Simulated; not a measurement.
# HfC/BP/TaC: conductance against the thickness of the layer, part 2 of 3

Aim: the conductance of HfC/BP/TaC junctions as the barrier thickens. The lower electrode is HfC rock salt(111), the upper one TaC rock salt(111); the barrier is BP zinc blende(111) (whole bilayers). In the first transport cell, after relaxation, the nearest pair of electrode and barrier is C–P at 2.42 Å, at a slant, at the lower face and C–B at 2.90 Å, at a slant, too long for a bond, at the upper one. A gap without bonds adds to the barrier. All share a net of side 3.217 Å, which strains the lower electrode by -2.2 %, the upper one by +1.6 % and the barrier by +0.0 %, against typed lattice constants near PBE's. The first steps treat the bulk electrodes alone.

PBE DFT, plane waves, PAW files (the session's first sound run).

So far, transmission at the Fermi level (a spin, zone mean): step 5 (transmission over a wide range of energy) 0.0307. Also channels of the lower lead: step 5 0.312.

The structure was built from a prototype and need not be the compound's stable phase.

## (6) Conductance, atomic planes in the barrier 4, gap between the electrodes 6.97 Å

System of this step: HfC/BP/TaC. The cell holds 34 atoms: 16 C, 7 Hf, 2 P, 2 B and 7 Ta. Its edges and angles: a = 3.217 Å, b = 3.217 Å, c = 57.331 Å, α = 90.0°, β = 90.0°, γ = 120.0°. Regions: left electrode, 15 atoms (8 C and 7 Hf); barrier, 4 atoms (2 P and 2 B); right electrode, 15 atoms (8 C and 7 Ta). Vacuum lies along c.

The conductance needs T(E) within ten thermal energies of the Fermi level, on steps under 1.5 kT, and a finer mesh (30×30), since the current can rest on few wavevectors.

File input.yaml:

```yaml
crystal:
  lattice:
    - [3.217, 0.0, 0.0]
    - [-1.6085, 2.786003724, 0.0]
    - [0.0, 0.0, 57.3314566921]
  atoms:
    - { symbol: C, position: [0.66666667, 0.33333333, 0.1220970197] }
    - { symbol: Hf, position: [0.0, 0.0, 0.1457863695] }
    - { symbol: C, position: [0.33333333, 0.66666667, 0.1694757192] }
    - { symbol: Hf, position: [0.66666667, 0.33333333, 0.1931650689] }
    - { symbol: C, position: [0.0, 0.0, 0.2168544186] }
    - { symbol: Hf, position: [0.33333333, 0.66666667, 0.2405437683] }
    - { symbol: C, position: [0.66666667, 0.33333333, 0.264233118] }
    - { symbol: Hf, position: [0.0, 0.0, 0.2879224677] }
[... 22 atom lines left out ...]
    - { symbol: Ta, position: [0.33333333, 0.66666667, 0.8110704718] }
    - { symbol: C, position: [0.66666667, 0.33333333, 0.8333479746] }
    - { symbol: Ta, position: [0.0, 0.0, 0.8556254774] }
    - { symbol: C, position: [0.33333333, 0.66666667, 0.8779029803] }
kpoints:
  mp_grid: { grid: [12, 12, 1] }
scf:
  occupations: { method: fermi_dirac, width: 0.1 }
  max_iter: 150
hamiltonian:
  xc: pbe
output:
  transmission:
    kmesh: [30, 30]
    e_range: [-0.26, 0.27]
    de: 0.0375
    leads: [[6, 8], [26, 28]]
```

The run is started by

```bash
> dft run input.yaml --threads 4 --pin off --max-ram 10240MiB --backend cpu --events-out ev --progress --plain --runs-dir out
```

Elapsed: 93 s, on 4 threads of Intel Xeon 6975P-C (Granite Rapids), shared host; peak memory 3.3 GiB; 5.6 min of CPU time.

Numbers from this step:

```
free energy                                         : -185420.4606 eV
Fermi energy                                        : 12.31 eV
transmission at the Fermi level (a spin, zone mean) : 0.03426
channels of the lower lead                          : 0.3033
channels of the upper lead                          : 1.313
potential step in the lower lead                    : 53.5 meV
ballistic conductance of the lower lead             : 2.56e14 S/m²
potential step in the upper lead                    : 17.3 meV
ballistic conductance of the upper lead             : 1.12e15 S/m²
junction conductance                                : 3.04e13 S/m²
error estimates by source, in the log's order       : 0.8, 0, 21.8, 38.8, 12.7 %
resistance-area product beyond the leads            : 0.03048 Ω um²
```

One spin. The transmission, zone mean by energy, zero at the Fermi level:

```tsv
energy (eV)	transmission, zone mean
-0.260	0.0369
-0.223	0.0280
-0.185	0.0171
-0.147	0.0231
-0.110	0.0243
-0.072	0.0273
-0.035	0.0309
0.003	0.0343
0.040	0.0376
0.077	0.0503
0.115	0.0620
0.152	0.0883
0.190	0.0896
0.228	0.0930
0.265	0.0969
```

One spin. Table of open channels, zone mean by energy, zero at the Fermi level:

```tsv
energy (eV)	lower lead	upper lead
-0.260	0.313	1.23
-0.223	0.3	1.25
-0.185	0.26	1.25
-0.147	0.283	1.27
-0.110	0.283	1.28
-0.072	0.283	1.27
-0.035	0.29	1.28
0.003	0.303	1.31
0.040	0.283	1.33
0.077	0.333	1.35
0.115	0.34	1.37
0.152	0.38	1.39
0.190	0.38	1.38
0.228	0.367	1.37
0.265	0.373	1.39
```

Transmission over k1 and k2. At 0.0025 eV from the Fermi level.

Ten even steps from '0' (0.000) to '9' (0.665), each cell a mean:
```
051000000000000600000000000000
003200000000000400000000000000
000121000000001300000000000000
000012200000002220000000000000
000001210000001120000000000000
000000011000000110000000000000
000000000000000000000000000000
000000000000000000000000000000
000000000000112100000000000000
000001000000145531000000100000
554332211000146963100011222345
000001111000014564100001111000
000000000000001232100000000000
000000000000000000000000000000
000000000000000000000000000000
000000000000000100000010000000
000000000000002110000011100000
000000000000002220000001220000
000000000000001320000000022000
000000000000000400000000000320
000000000000000600000000000023
500000000000000700000000000001
```
Columns: k1 (b1) from -0.5 to 0.467; rows upwards: k2 (b2) from -0.5 to 0.467.

G = 3.0e13 S/m² (1/G = 0.0329 Ω µm²). The largest error estimate is 39 %, from the leads' potential steps. In the worse lead the potential repeats within 54 meV, which the program flags as too much for a lead, so G carries that doubt. By hand, Landauer's formula with T at one energy: G = (e²/h) ΣT / A = 3.874e-5 S × 0.0685 / 8.963 Å² = 3.0e13 S/m², with T summed over both spins. The printed value averages T over the Fermi window and is 1.0 times this.

## (7) Conductance, 36 atoms

System of this step: HfC/BP/TaC. The cell holds 36 atoms: 16 C, 7 Hf, 3 P, 3 B and 7 Ta. Its edges and angles: a = 3.217 Å, b = 3.217 Å, c = 60.002 Å, α = 90.0°, β = 90.0°, γ = 120.0°. Regions: left electrode, 15 atoms (8 C and 7 Hf); barrier, 6 atoms (3 P and 3 B); right electrode, 15 atoms (8 C and 7 Ta). Vacuum lies along c.

Barrier layers are added or taken out in the middle, and the relaxed faces stay.

File input.yaml:

```yaml
crystal:
  lattice:
    - [3.217, 0.0, 0.0]
    - [-1.6085, 2.786003724, 0.0]
    - [0.0, 0.0, 60.0024407756]
  atoms:
    - { symbol: C, position: [0.66666667, 0.33333333, 0.1166619209] }
    - { symbol: Hf, position: [0.0, 0.0, 0.1392967489] }
    - { symbol: C, position: [0.33333333, 0.66666667, 0.1619315769] }
    - { symbol: Hf, position: [0.66666667, 0.33333333, 0.1845664049] }
    - { symbol: C, position: [0.0, 0.0, 0.2072012329] }
    - { symbol: Hf, position: [0.33333333, 0.66666667, 0.2298360609] }
    - { symbol: C, position: [0.66666667, 0.33333333, 0.2524708889] }
    - { symbol: Hf, position: [0.0, 0.0, 0.2751057169] }
[... 24 atom lines left out ...]
    - { symbol: Ta, position: [0.66666667, 0.33333333, 0.8194805924] }
    - { symbol: C, position: [0.0, 0.0, 0.8407664213] }
    - { symbol: Ta, position: [0.33333333, 0.66666667, 0.8620522502] }
    - { symbol: C, position: [0.66666667, 0.33333333, 0.8833380791] }
kpoints:
  mp_grid: { grid: [12, 12, 1] }
scf:
  occupations: { method: fermi_dirac, width: 0.1 }
  max_iter: 150
hamiltonian:
  xc: pbe
output:
  transmission:
    kmesh: [30, 30]
    e_range: [-0.26, 0.27]
    de: 0.0375
    leads: [[6, 8], [28, 30]]
```

Elapsed: 1.9 min, on 4 threads; peak memory 3.5 GiB; 7.2 min of CPU time.

Numbers from this step:

```yaml
free_energy: -186332.7503 eV
fermi_energy: 12.18 eV
transmission_at_the_fermi_level_a_spin_zone_mean: 0.02766
potential_step_in_the_lower_lead: 52.6 meV
potential_step_in_the_upper_lead: 86.8 meV
ballistic_conductance_of_the_upper_lead: 1.13e15 S/m²
junction_conductance: 2.49e13 S/m²
error_estimates_by_source_in_the_log_s_order: 0.7, 0.1, 10.6, 78, 10.6 %
resistance_area_product_beyond_the_leads: 0.03775 Ω um²
```

One spin. Table of transmission, zone mean by energy, zero at the Fermi level:

```tsv
energy (eV)	transmission, zone mean
-0.260	0.0122
-0.223	0.0122
-0.185	0.0122
-0.147	0.0310
-0.110	0.0246
-0.072	0.0237
-0.035	0.0252
0.003	0.0277
0.040	0.0301
0.077	0.0414
0.115	0.0504
0.152	0.0590
0.190	0.0561
0.228	0.0559
0.265	0.0568
```

One spin. The open channels, zone mean by energy, zero at the Fermi level:

```tsv
energy (eV)	lower lead	upper lead
-0.260	0.313	1.23
-0.223	0.3	1.25
-0.185	0.26	1.25
-0.147	0.283	1.27
-0.110	0.283	1.28
-0.072	0.297	1.27
-0.035	0.29	1.28
0.003	0.303	1.31
0.040	0.283	1.34
0.077	0.333	1.35
0.115	0.34	1.37
0.152	0.38	1.41
0.190	0.367	1.39
0.228	0.367	1.39
0.265	0.373	1.39
```

Transmission over k1 and k2. At 0.0025 eV from the Fermi level.

Ten even steps from '0' (0.000) to '9' (0.466), each cell a mean:
```
000000000000000100000000000000
002220000000003310000000000000
000453000000004540000000000000
000025400000003630000000000000
000001320000001430000000000000
000000011000000110000000000000
000000000000000000000000000000
000000000000000000000000000000
000000000000112100000000000000
000211100000135430000001112000
002445420000136952000013555310
000142220000013554100000222410
000000000000000232100000000000
000000000000000000000000000000
000000000000000000000000000000
000000000000000100000000000000
000000000000002310000012200000
000000000000003530000001441000
000000000000005530000000144300
000000000000001340000000004310
000000000000000110000000000110
000000000000000000000000000000
```
Columns: k1 (b1) from -0.5 to 0.467; rows upwards: k2 (b2) from -0.5 to 0.467.

G = 2.5e13 S/m² (1/G = 0.0401 Ω µm²), 0.82 times the step before of this kind, a change inside the error estimates. The largest error estimate is 78 %, from the leads' potential steps. In the worse lead the potential repeats within 87 meV, which the program flags as too much for a lead, so G carries that doubt.

## (8) Conductance on a fine mesh, atomic planes in the barrier 8, gap between the electrodes 12.31 Å

System of this step: HfC/BP/TaC. The cell holds 38 atoms: 16 C, 7 Hf, 4 P, 4 B and 7 Ta. Cell: a = 3.217 Å, b = 3.217 Å, c = 62.673 Å, α = 90.0°, β = 90.0°, γ = 120.0°. Regions: left electrode, 15 atoms (8 C and 7 Hf); barrier, 8 atoms (4 P and 4 B); right electrode, 15 atoms (8 C and 7 Ta). Vacuum lies along c.

File input.yaml:

```yaml
crystal:
  lattice:
    - [3.217, 0.0, 0.0]
    - [-1.6085, 2.786003724, 0.0]
    - [0.0, 0.0, 62.6734248592]
  atoms:
    - { symbol: C, position: [0.66666667, 0.33333333, 0.1116900826] }
    - { symbol: Hf, position: [0.0, 0.0, 0.133360271] }
    - { symbol: C, position: [0.33333333, 0.66666667, 0.1550304595] }
    - { symbol: Hf, position: [0.66666667, 0.33333333, 0.1767006479] }
    - { symbol: C, position: [0.0, 0.0, 0.1983708364] }
    - { symbol: Hf, position: [0.33333333, 0.66666667, 0.2200410248] }
    - { symbol: C, position: [0.66666667, 0.33333333, 0.2417112132] }
    - { symbol: Hf, position: [0.0, 0.0, 0.2633814017] }
[... 26 atom lines left out ...]
    - { symbol: Ta, position: [0.0, 0.0, 0.8271738765] }
    - { symbol: C, position: [0.33333333, 0.66666667, 0.8475525568] }
    - { symbol: Ta, position: [0.66666667, 0.33333333, 0.8679312371] }
    - { symbol: C, position: [0.0, 0.0, 0.8883099174] }
kpoints:
  mp_grid: { grid: [12, 12, 1] }
scf:
  occupations: { method: fermi_dirac, width: 0.1 }
  max_iter: 150
hamiltonian:
  xc: pbe
output:
  transmission:
    kmesh: [30, 30]
    e_range: [-0.26, 0.27]
    de: 0.0375
    leads: [[6, 8], [30, 32]]
```

Wall time 1.8 min (4 threads); peak memory 3.7 GiB; 6.6 min of CPU time.

One spin. Table of transmission, zone mean by energy, zero at the Fermi level:

```tsv
energy (eV)	transmission, zone mean
-0.260	0.00538
-0.223	0.00456
-0.185	0.00346
-0.147	0.00546
-0.110	0.00916
-0.072	0.00931
-0.035	0.00711
0.003	0.00759
0.040	0.00798
0.077	0.00964
0.115	0.0110
0.152	0.0115
0.190	0.0111
0.228	0.0116
0.265	0.0123
```

G = 6.8e12 S/m² (1/G = 0.147 Ω µm²), 0.27 times the step before of this kind. The largest error estimate is 79 %, from the leads' potential steps. In the worse lead the potential repeats within 87 meV, which the program flags as too much for a lead, so G carries that doubt.

## (9) Conductance on a fine mesh, atomic planes in the barrier 10, gap between the electrodes 14.98 Å

System of this step: HfC/BP/TaC. The cell holds 40 atoms: 16 C, 7 Hf, 5 P, 5 B and 7 Ta. Its edges and angles: a = 3.217 Å, b = 3.217 Å, c = 65.344 Å, α = 90.0°, β = 90.0°, γ = 120.0°. Regions: left electrode, 15 atoms (8 C and 7 Hf); barrier, 10 atoms (5 P and 5 B); right electrode, 15 atoms (8 C and 7 Ta). Vacuum lies along c.

File input.yaml:

```yaml
crystal:
  lattice:
    - [3.217, 0.0, 0.0]
    - [-1.6085, 2.786003724, 0.0]
    - [0.0, 0.0, 65.3444089428]
  atoms:
    - { symbol: C, position: [0.66666667, 0.33333333, 0.1071246969] }
    - { symbol: Hf, position: [0.0, 0.0, 0.1279091059] }
    - { symbol: C, position: [0.33333333, 0.66666667, 0.148693515] }
    - { symbol: Hf, position: [0.66666667, 0.33333333, 0.1694779241] }
    - { symbol: C, position: [0.0, 0.0, 0.1902623332] }
    - { symbol: Hf, position: [0.33333333, 0.66666667, 0.2110467423] }
    - { symbol: C, position: [0.66666667, 0.33333333, 0.2318311514] }
    - { symbol: Hf, position: [0.0, 0.0, 0.2526155604] }
[... 28 atom lines left out ...]
    - { symbol: Ta, position: [0.33333333, 0.66666667, 0.8342382273] }
    - { symbol: C, position: [0.66666667, 0.33333333, 0.8537839192] }
    - { symbol: Ta, position: [0.0, 0.0, 0.8733296112] }
    - { symbol: C, position: [0.33333333, 0.66666667, 0.8928753031] }
kpoints:
  mp_grid: { grid: [12, 12, 1] }
scf:
  occupations: { method: fermi_dirac, width: 0.1 }
  max_iter: 150
hamiltonian:
  xc: pbe
output:
  transmission:
    kmesh: [30, 30]
    e_range: [-0.26, 0.27]
    de: 0.0375
    leads: [[6, 8], [32, 34]]
```

Elapsed: 2.1 min, on 4 threads; peak memory 3.9 GiB; 7.6 min of CPU time.

One spin. Table of transmission, zone mean by energy, zero at the Fermi level:

```tsv
energy (eV)	transmission, zone mean
-0.260	0.00259
-0.223	0.00262
-0.185	0.00237
-0.147	0.00278
-0.110	0.00304
-0.072	0.00354
-0.035	0.00342
0.003	0.00370
0.040	0.00389
0.077	0.00454
0.115	0.00530
0.152	0.00648
0.190	0.00584
0.228	0.00562
0.265	0.00554
```

G = 3.2e12 S/m² (1/G = 0.311 Ω µm²), 0.47 times the step before of this kind. The largest error estimate is 62 %, from the leads' potential steps. In the worse lead the potential repeats within 87 meV, which the program flags as too much for a lead, so G carries that doubt.

## (10) Conductance, atomic planes in the barrier 12, gap between the electrodes 17.65 Å

System of this step: HfC/BP/TaC. The cell holds 42 atoms: 16 C, 7 Hf, 6 P, 6 B and 7 Ta. Its edges and angles: a = 3.217 Å, b = 3.217 Å, c = 68.015 Å, α = 90.0°, β = 90.0°, γ = 120.0°. Regions: left electrode, 15 atoms (8 C and 7 Hf); barrier, 12 atoms (6 P and 6 B); right electrode, 15 atoms (8 C and 7 Ta). Vacuum lies along c.

File input.yaml:

```yaml
crystal:
  lattice:
    - [3.217, 0.0, 0.0]
    - [-1.6085, 2.786003724, 0.0]
    - [0.0, 0.0, 68.0153930263]
  atoms:
    - { symbol: C, position: [0.66666667, 0.33333333, 0.1029178792] }
    - { symbol: Hf, position: [0.0, 0.0, 0.1228860785] }
    - { symbol: C, position: [0.33333333, 0.66666667, 0.1428542778] }
    - { symbol: Hf, position: [0.66666667, 0.33333333, 0.1628224772] }
    - { symbol: C, position: [0.0, 0.0, 0.1827906765] }
    - { symbol: Hf, position: [0.33333333, 0.66666667, 0.2027588759] }
    - { symbol: C, position: [0.66666667, 0.33333333, 0.2227270752] }
    - { symbol: Hf, position: [0.0, 0.0, 0.2426952746] }
[... 30 atom lines left out ...]
    - { symbol: Ta, position: [0.66666667, 0.33333333, 0.8407477399] }
    - { symbol: C, position: [0.0, 0.0, 0.8595258669] }
    - { symbol: Ta, position: [0.33333333, 0.66666667, 0.8783039939] }
    - { symbol: C, position: [0.66666667, 0.33333333, 0.8970821208] }
kpoints:
  mp_grid: { grid: [12, 12, 1] }
scf:
  occupations: { method: fermi_dirac, width: 0.1 }
  max_iter: 150
hamiltonian:
  xc: pbe
output:
  transmission:
    kmesh: [30, 30]
    e_range: [-0.26, 0.27]
    de: 0.0375
    leads: [[6, 8], [34, 36]]
```

Wall time 2.1 min (4 threads); peak memory 4.1 GiB.

G = 1.9e12 S/m² (1/G = 0.525 Ω µm²), 0.59 times the step before of this kind. The largest error estimate is 56 %, from the leads' potential steps. In the worse lead the potential repeats within 87 meV, which the program flags as too much for a lead, so G carries that doubt.

## (11) Comparing the runs

Times are for 4 threads of Intel Xeon 6975P-C (Granite Rapids), shared host. Results by setting:

```tsv
no.	gap between the electrodes (Å)	junction conductance (S/m²)	resistance-area product beyond the leads (Ω um²)	time	memory (GiB)
1	6.97	3.04e13	0.03048	93 s	3.3
2	9.64	2.49e13	0.03775	1.9 min	3.5
3	12.31	6.80e12	0.1447	1.8 min	3.7
4	14.98	3.22e12	0.3085	2.1 min	3.9
5	17.65	1.91e12	0.5223	2.1 min	4.1
```

The runs together. Table of transmission, zone mean by energy, zero at the Fermi level:

```tsv
energy (eV)	6.97	9.64	12.31	14.98	17.65
-0.260	0.0369	0.0122	0.00538	0.00259	0.00185
-0.223	0.0280	0.0122	0.00456	0.00262	0.00191
-0.185	0.0171	0.0122	0.00346	0.00237	0.00160
-0.147	0.0231	0.0310	0.00546	0.00278	0.00204
-0.110	0.0243	0.0246	0.00916	0.00304	0.00237
-0.072	0.0273	0.0237	0.00931	0.00354	0.00212
-0.035	0.0309	0.0252	0.00711	0.00342	0.00206
0.003	0.0343	0.0277	0.00759	0.00370	0.00217
0.040	0.0376	0.0301	0.00798	0.00389	0.00224
0.077	0.0503	0.0414	0.00964	0.00454	0.00262
0.115	0.0620	0.0504	0.0110	0.00530	0.00295
0.152	0.0883	0.0590	0.0115	0.00648	0.00303
0.190	0.0896	0.0561	0.0111	0.00584	0.00288
0.228	0.0930	0.0559	0.0116	0.00562	0.00280
0.265	0.0969	0.0568	0.0123	0.00554	0.00284
```

## (12) Decay with thickness

This step: Fit of the logarithm of the conductance against the barrier's thickness, from PBE DFT, plane waves, PAW files.

No new run: the logarithm is fitted against the thickness.

This step gave:

```yaml
decay_constant_of_the_conductance: 0.28 Å⁻¹
r_m_s_misfit_of_ln_g: 0.22
```

From the end points alone, β = ln(3.04e+13 / 1.91e+12) / 10.68 Å = 2.77 / 10.68 Å = 0.26 Å⁻¹. One end point carries an error estimate of 56 %; a factor of 1.6 on it would move β by 0.04 Å⁻¹.

(Part 2 of 3 ends here.)

[Logs are printed without paths, hosts, clocks, repeated set-up lines and the standing remarks that a program may print on its own settings, such as how far it seeks lower states.]

[Hosts, paths, dates, database ids (printed as entryN), source tags and the programs' standing remarks are cut or masked in the printed files.]
